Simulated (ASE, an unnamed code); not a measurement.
# A ladder of settings on random fluorite-type alloy of CaF2 and CdF2 (96 atoms), part 3 of 3

One fixed geometry of random fluorite-type alloy of CaF2 and CdF2 (96 atoms) is solved on a ladder of settings. A setting counts as converged where the r.m.s. difference of forces stays under 1 % of the r.m.s. force.

unnamed code; Kohn-Sham DFT, PBE, PAW (set soft_2), plane waves.

The cell: 20 Ca, 64 F and 12 Cd. The host structure and its lattice constant were typed by rule, without a check against the phase diagram. Only the Γ point is sampled in the main run, in a cell whose shortest periodic width is 11 Å.

So far. Step 7 (Dispersion D3(BJ)): Forces differ from the reference by 2.3 meV/Å r.m.s., 0.28 % of their size; the pressure by -1.9 GPa. Step 8 (Functional HSE06): Forces differ from the reference by 48 meV/Å r.m.s., 5.9 % of their size; the pressure by -2.5 GPa and the gap by +2.0 eV. It took 4.7 min and 18 cycles; the reference's time can't be set against it, since the two runs asked for unlike analyses.

### 10. What the reference run shows

With the settings judged, the reference run is read for its physics.

Length of the force by element:

```tsv
element	coordination	atoms	mean length of the force (eV/Å)	spread	least	most
Ca	all	20	1.47	0.781	0.428	4.13
Cd	all	12	1.39	0.497	0.775	2.27
F	all	64	1.09	0.657	0.198	3.82
```

Löwdin charges by element (they lack the spilled electrons, 0.061 e an atom on average):

```tsv
element	coordination	atoms	mean charge (e)	spread	least	most
Ca	all	20	1.74	0.0026	1.73	1.74
Cd	all	12	1.55	0.0067	1.54	1.56
F	all	64	-0.743	0.0155	-0.769	-0.703
```

Charge against the make-up of the first shell:

```tsv
Ca neighbours of F	atoms	mean charge (e)
0	1	-0.703
1	7	-0.716
2	23	-0.735
3	25	-0.751
4	8	-0.767
```

States in the cell by windows of 1 eV, zero at the Fermi level; the larger projections on atomic orbitals stand beside the total:

```tsv
from (eV)	to (eV)	total	F p	Cd d
-14	-7	0.0	0.0	0.0
-7	-6	10.0	2.0	8.0
-6	-5	86.2	12.3	73.2
-5	-4	30.3	7.4	21.6
-4	-3	51.0	43.9	3.0
-3	-2	124.4	114.4	4.8
-2	-1	126.4	117.9	5.4
-1	0	74.6	70.2	3.5
0	1	1.1	1.0	0.0
1	3	0.0	0.0	0.0
3	4	2.0	0.2	0.0
4	5	1.4	0.3	0.0
```

With fixed occupations the program's Fermi level is the highest filled level; weight inside the gap is the broadening of levels at its edges.

Between -26 and -14 eV lie 248 more states.

The stored curve holds about 752 of the 888 electrons; the rest, give or take the few that broadening carries across the Fermi level, lie in deeper levels below its range.

The levels nearest the highest filled one (over half full), pooled over k-points and spins:

```tsv
level less the highest filled one (eV)	occupation
-0.296	2
-0.275	2
-0.212	2
-0.158	2
-0.0698	2
0	2
3.80	0
5.04	0
5.14	0
5.48	0
5.73	0
5.80	0
```

Electrostatic potential energy in the ac plane at fractional y = 0.003, with atoms of Ca and Cd within 0.2 Å of it. With pseudopotentials it is smooth inside the atoms' cores, unlike the true potential.

Values in eV, 13 rows by 16 columns, each cell a mean:
```
-29  -1  10  11  11  10   3 -15 -16   0  10  11  11  10   3 -24
  6   9  10   7   5   9  10   6   6  10  11   8   7   9  10   6
 11  11   4 -23 -29  -1   9  11  11  11   4 -13 -15   0  10  11
 11  11   3 -27 -33  -3  10  11  11  11   2 -17 -20  -2  10  12
  9  11  10   6   4   9  11  10  10  11  10   3   2   9  11  10
-17   2  10  11  11  11   6  -9 -10   4  11  12  12  12   8  -9
-41  -9   9  11  12  11   1 -19 -20  -3  11  12  12  11   4 -30
 -6   6  11  11  11  11   9  -1  -2   8  12  12  11  12   9  -1
 10  11   9   1  -2   7  11  11  11  11   9   1   0   8  11  11
 12  11   3 -32 -39  -6   9  11  11  10   0 -35 -37  -2  10  11
 11  11   7 -14 -20   2  10  11  11  10   4 -18 -19   3  11  11
  5  10  11   9   8  10   9   3   2   8  10   8   8  10  10   6
-32  -2  10  11  11  10   1 -18 -20  -3   9  11  11  10   3 -27
```
Columns run along a (10.9 Å; values clipped at the 3rd and 97th percentile), rows up along c (10.9 Å). Atoms in or near the plane, at fractional coordinates: Ca at (0.00, 0.99), Ca at (0.25, 0.24), Ca at (0.01, 0.50), Ca at (0.25, 0.76), Cd at (0.50, 0.00), Ca at (0.74, 0.24), Cd at (0.50, 0.50), Cd at (0.75, 0.75).

Valence density in the ac plane at fractional y = 0.003, with atoms of Ca and Cd within 0.2 Å of it. It is the smooth field of the valence electrons, not physical close to the nuclei.

Ten steps, logarithmic in the rise over the least value, from '0' (0 e/Å³) to '9' (21 e/Å³), each cell a mean:
```
7631000000001489862000000000256
4310000000001245531000000000124
1000000000000011110000000000001
0000011221000000000011222100000
0000024564200000000013676310000
0000035775300000000026998520000
0000025665200000000025898510000
0000012332100000000112454210000
0000000000000000001111111000000
2100000000001123211100000000001
5531000000001367741000000000135
7641000000001589962000000000146
6641000000001479852000000000146
4310000000000245421000000000013
0000000000000001100000000000000
0000001111000000000000111000000
0000013553100000000012454200000
0000035775300000000024676410000
0000025675300000000024676410000
0000013443100000000012454200000
0000000110000000000000111000000
1100000000000122210000000000011
5420000000001367641000000000134
7631000000001589962000000000256
```
Columns run along a (10.9 Å), rows up along c (10.9 Å). Atoms in or near the plane, at fractional coordinates: Ca at (0.00, 0.99), Ca at (0.25, 0.24), Ca at (0.01, 0.50), Ca at (0.25, 0.76), Cd at (0.50, 0.00), Ca at (0.74, 0.24), Cd at (0.50, 0.50), Cd at (0.75, 0.75).

Mean Löwdin charges: Ca +1.74, Cd +1.55, F -0.74 e (they miss 0.66 % of the electrons, so they add up to more than the cell's charge). The charge on F changes by -0.017 e for each Ca neighbour that takes the place of another kind, on average.

### 11. Distances and neighbours

These statistics describe the geometry on which the runs were made.

Density 4.35 g/cm³, 13.38 Å³ an atom.

Pair distribution functions g(r), in bins of 0.2 Å:

```tsv
r (Å)	total	F-F	F-Ca	F-Cd	Ca-Ca	Ca-Cd	Cd-Cd
1.90	0.03	0.00	0.11	0.00	0.00	0.00	0.00
2.10	0.58	0.00	1.31	1.31	0.00	0.00	0.00
2.30	2.79	0.09	6.03	6.46	0.00	0.00	0.00
2.50	2.13	1.22	3.62	3.51	0.00	0.00	0.00
2.70	1.76	3.56	0.51	0.29	0.00	0.00	0.00
2.90	0.67	1.51	0.00	0.00	0.00	0.00	0.00
3.10	0.06	0.14	0.00	0.00	0.00	0.00	0.00
3.30	0.00	0.00	0.00	0.00	0.00	0.00	0.00
3.50	0.15	0.30	0.00	0.00	0.40	0.00	0.00
3.70	1.57	2.40	0.00	0.00	4.04	4.92	5.09
3.90	2.04	2.81	0.00	0.00	7.41	7.20	6.60
4.10	0.58	1.00	0.05	0.04	0.78	1.43	0.44
4.30	0.82	0.03	1.98	1.56	0.00	0.00	0.00
4.50	2.75	0.62	5.38	5.88	0.00	0.00	0.00
4.70	1.57	1.60	1.98	1.86	0.00	0.00	0.00
4.90	0.30	0.59	0.07	0.09	0.00	0.00	0.00
5.10	0.08	0.14	0.00	0.00	0.00	0.24	0.00
5.30	0.38	0.55	0.00	0.00	1.35	1.12	1.24
5.50	0.54	0.76	0.01	0.02	1.60	1.84	1.65
5.70	0.54	0.32	0.92	0.75	0.16	0.26	0.00
5.90	2.10	1.42	3.17	3.51	0.00	0.00	0.00
6.10	1.76	2.75	1.30	1.09	0.00	0.00	0.00
6.30	0.53	1.10	0.06	0.08	0.13	0.11	0.00
6.50	0.86	1.30	0.00	0.00	2.64	2.54	2.50
6.70	1.62	2.29	0.07	0.10	5.24	4.91	5.57
6.90	1.04	0.54	1.62	1.52	0.77	0.90	0.91
7.10	1.25	0.04	2.69	2.95	0.00	0.00	0.00
7.30	0.31	0.02	0.74	0.54	0.00	0.00	0.13
```

Bonds by pair of elements; cutoffs follow the first minimum of g(r), held within bounds set by covalent radii, and pairs that aren't listed don't count as bonded:

```tsv
pair A-B	cutoff (Å)	bonds	mean length (Å)	spread (Å)	shortest (Å)	B about A	A about B
F-Ca	3.08	160	2.36	0.134	1.93	2.5	8
F-Cd	2.91	96	2.36	0.122	2.05	1.5	8
```

How many atoms have how many bonded neighbours:

```tsv
element	mean	4	8
Ca	8	0	20
Cd	8	0	12
F	4	64	0
```

For some of the pairs, g(r) has its first main peak near 2.72 Å (F-F), 2.33 Å (F-Ca), 2.36 Å (F-Cd), 3.86 Å (Ca-Ca), 3.83 Å (Ca-Cd) and 3.82 Å (Cd-Cd). By these cutoffs all Ca atoms have 8, all Cd atoms have 8 and all F atoms have 4 bonded neighbours.

The surroundings of Ca28, which bears the longest force, nearest first, numbered as they follow in the input and with coordinates relative to it.

```tsv
atom	x	y	z	distance (Å)	bonds	Löwdin charge (e)	Fx	Fy	Fz (eV/Å)
Ca28	0.00	0.00	0.00	0.00	8	1.74	-2.77	1.82	-2.46
F36	1.14	-1.02	1.17	1.93	4	-0.74	1.98	-2.57	2.02
F29	1.23	1.43	1.05	2.16	4	-0.77	0.30	0.81	0.73
F80	-1.49	-1.16	1.29	2.29	4	-0.74	0.77	-0.96	-0.51
F26	1.35	-1.25	-1.49	2.37	4	-0.73	-0.68	0.56	-0.43
F75	-1.56	1.30	1.26	2.39	4	-0.77	1.38	1.46	-0.99
F78	-1.55	-1.30	-1.40	2.46	4	-0.74	0.50	0.08	-0.56
F33	1.24	1.61	-1.60	2.59	4	-0.75	0.28	-0.76	0.02
F83	-1.46	1.49	-1.63	2.65	4	-0.75	-0.54	-0.15	0.46
```

The column of bonds counts only the pairs F-Ca within 3.08 Å, F-Cd within 2.91 Å; other neighbours, such as metal atoms beside each other in a compound, aren't counted, and periodic images can show an atom twice.

### 12. Results

```yaml
free_energy_per_atom: -1950.5600 eV/atom
density: 4.351 g/cm³
pressure: 6.18 GPa
r_m_s_force_component: 0.8004 eV/Å
spacing_of_highest_filled_and_lowest_empty_level: 3.805 eV
wall_time_of_the_7_dft_runs: 8.8 min
```

What this shows: Tightening the reference moves its forces by 0.055 % with a cutoff of 500 eV and 0.27 % with the k-mesh 2×2×2, within the tolerance. Accuracy low had no effect here: forces stay within 0.002 meV/Å and the energy within 0.002 meV/atom. Among the changes of functional, dispersion, potentials or spin set against this reference, functional HSE06 moves the forces most, by 48 meV/Å r.m.s. (5.9 %). The gap changes by +2.04 eV with HSE06.

Between filled and empty levels lie 3.80 eV (at Γ alone); a semilocal functional tends to put such gaps too low. By these cutoffs all Ca atoms have 8, all Cd atoms have 8 and all F atoms have 4 bonded neighbours.

**Limits.** The geometry was built by rule, was displaced at random and isn't relaxed at this level: its force components are 0.80 eV/Å r.m.s. The pressure of 6.2 GPa belongs to a cell and atoms that aren't relaxed at this level.

Measured cost of this study's runs, whether or not they are used above (unnamed code, Ca5Cd3F16, 96 atoms), all on 8 threads of Arm Neoverse V2, shared host:

| run | level | k-mesh | cutoff | wall time |
| --- | --- | --- | --- | --- |
| SCF and DOS | PBE | 1×1×1 | 420 eV | 15 s |
| SCF and DOS | PBE | 1×1×1 | 1050 eV | 54 s |
| SCF and DOS | PBE | 1×1×1 | 500 eV | 17 s |
| SCF and DOS (altered settings) | PBE | 1×1×1 | 420 eV | 14 s |
| SCF and DOS | PBE | 2×2×2 | 420 eV | 2.3 min |
| SCF and DOS | PBE+D3(BJ) | 1×1×1 | 420 eV | 14 s |
| SCF and DOS | HSE06 | 1×1×1 | 420 eV | 4.7 min |

[Logs are printed without paths, hosts, clocks, repeated set-up lines and the standing remarks that a program may print on its own settings, such as how far it seeks lower states.]

[Hosts, paths, dates, database ids (printed as entryN), source tags and the programs' standing remarks are cut or masked in the printed files.]
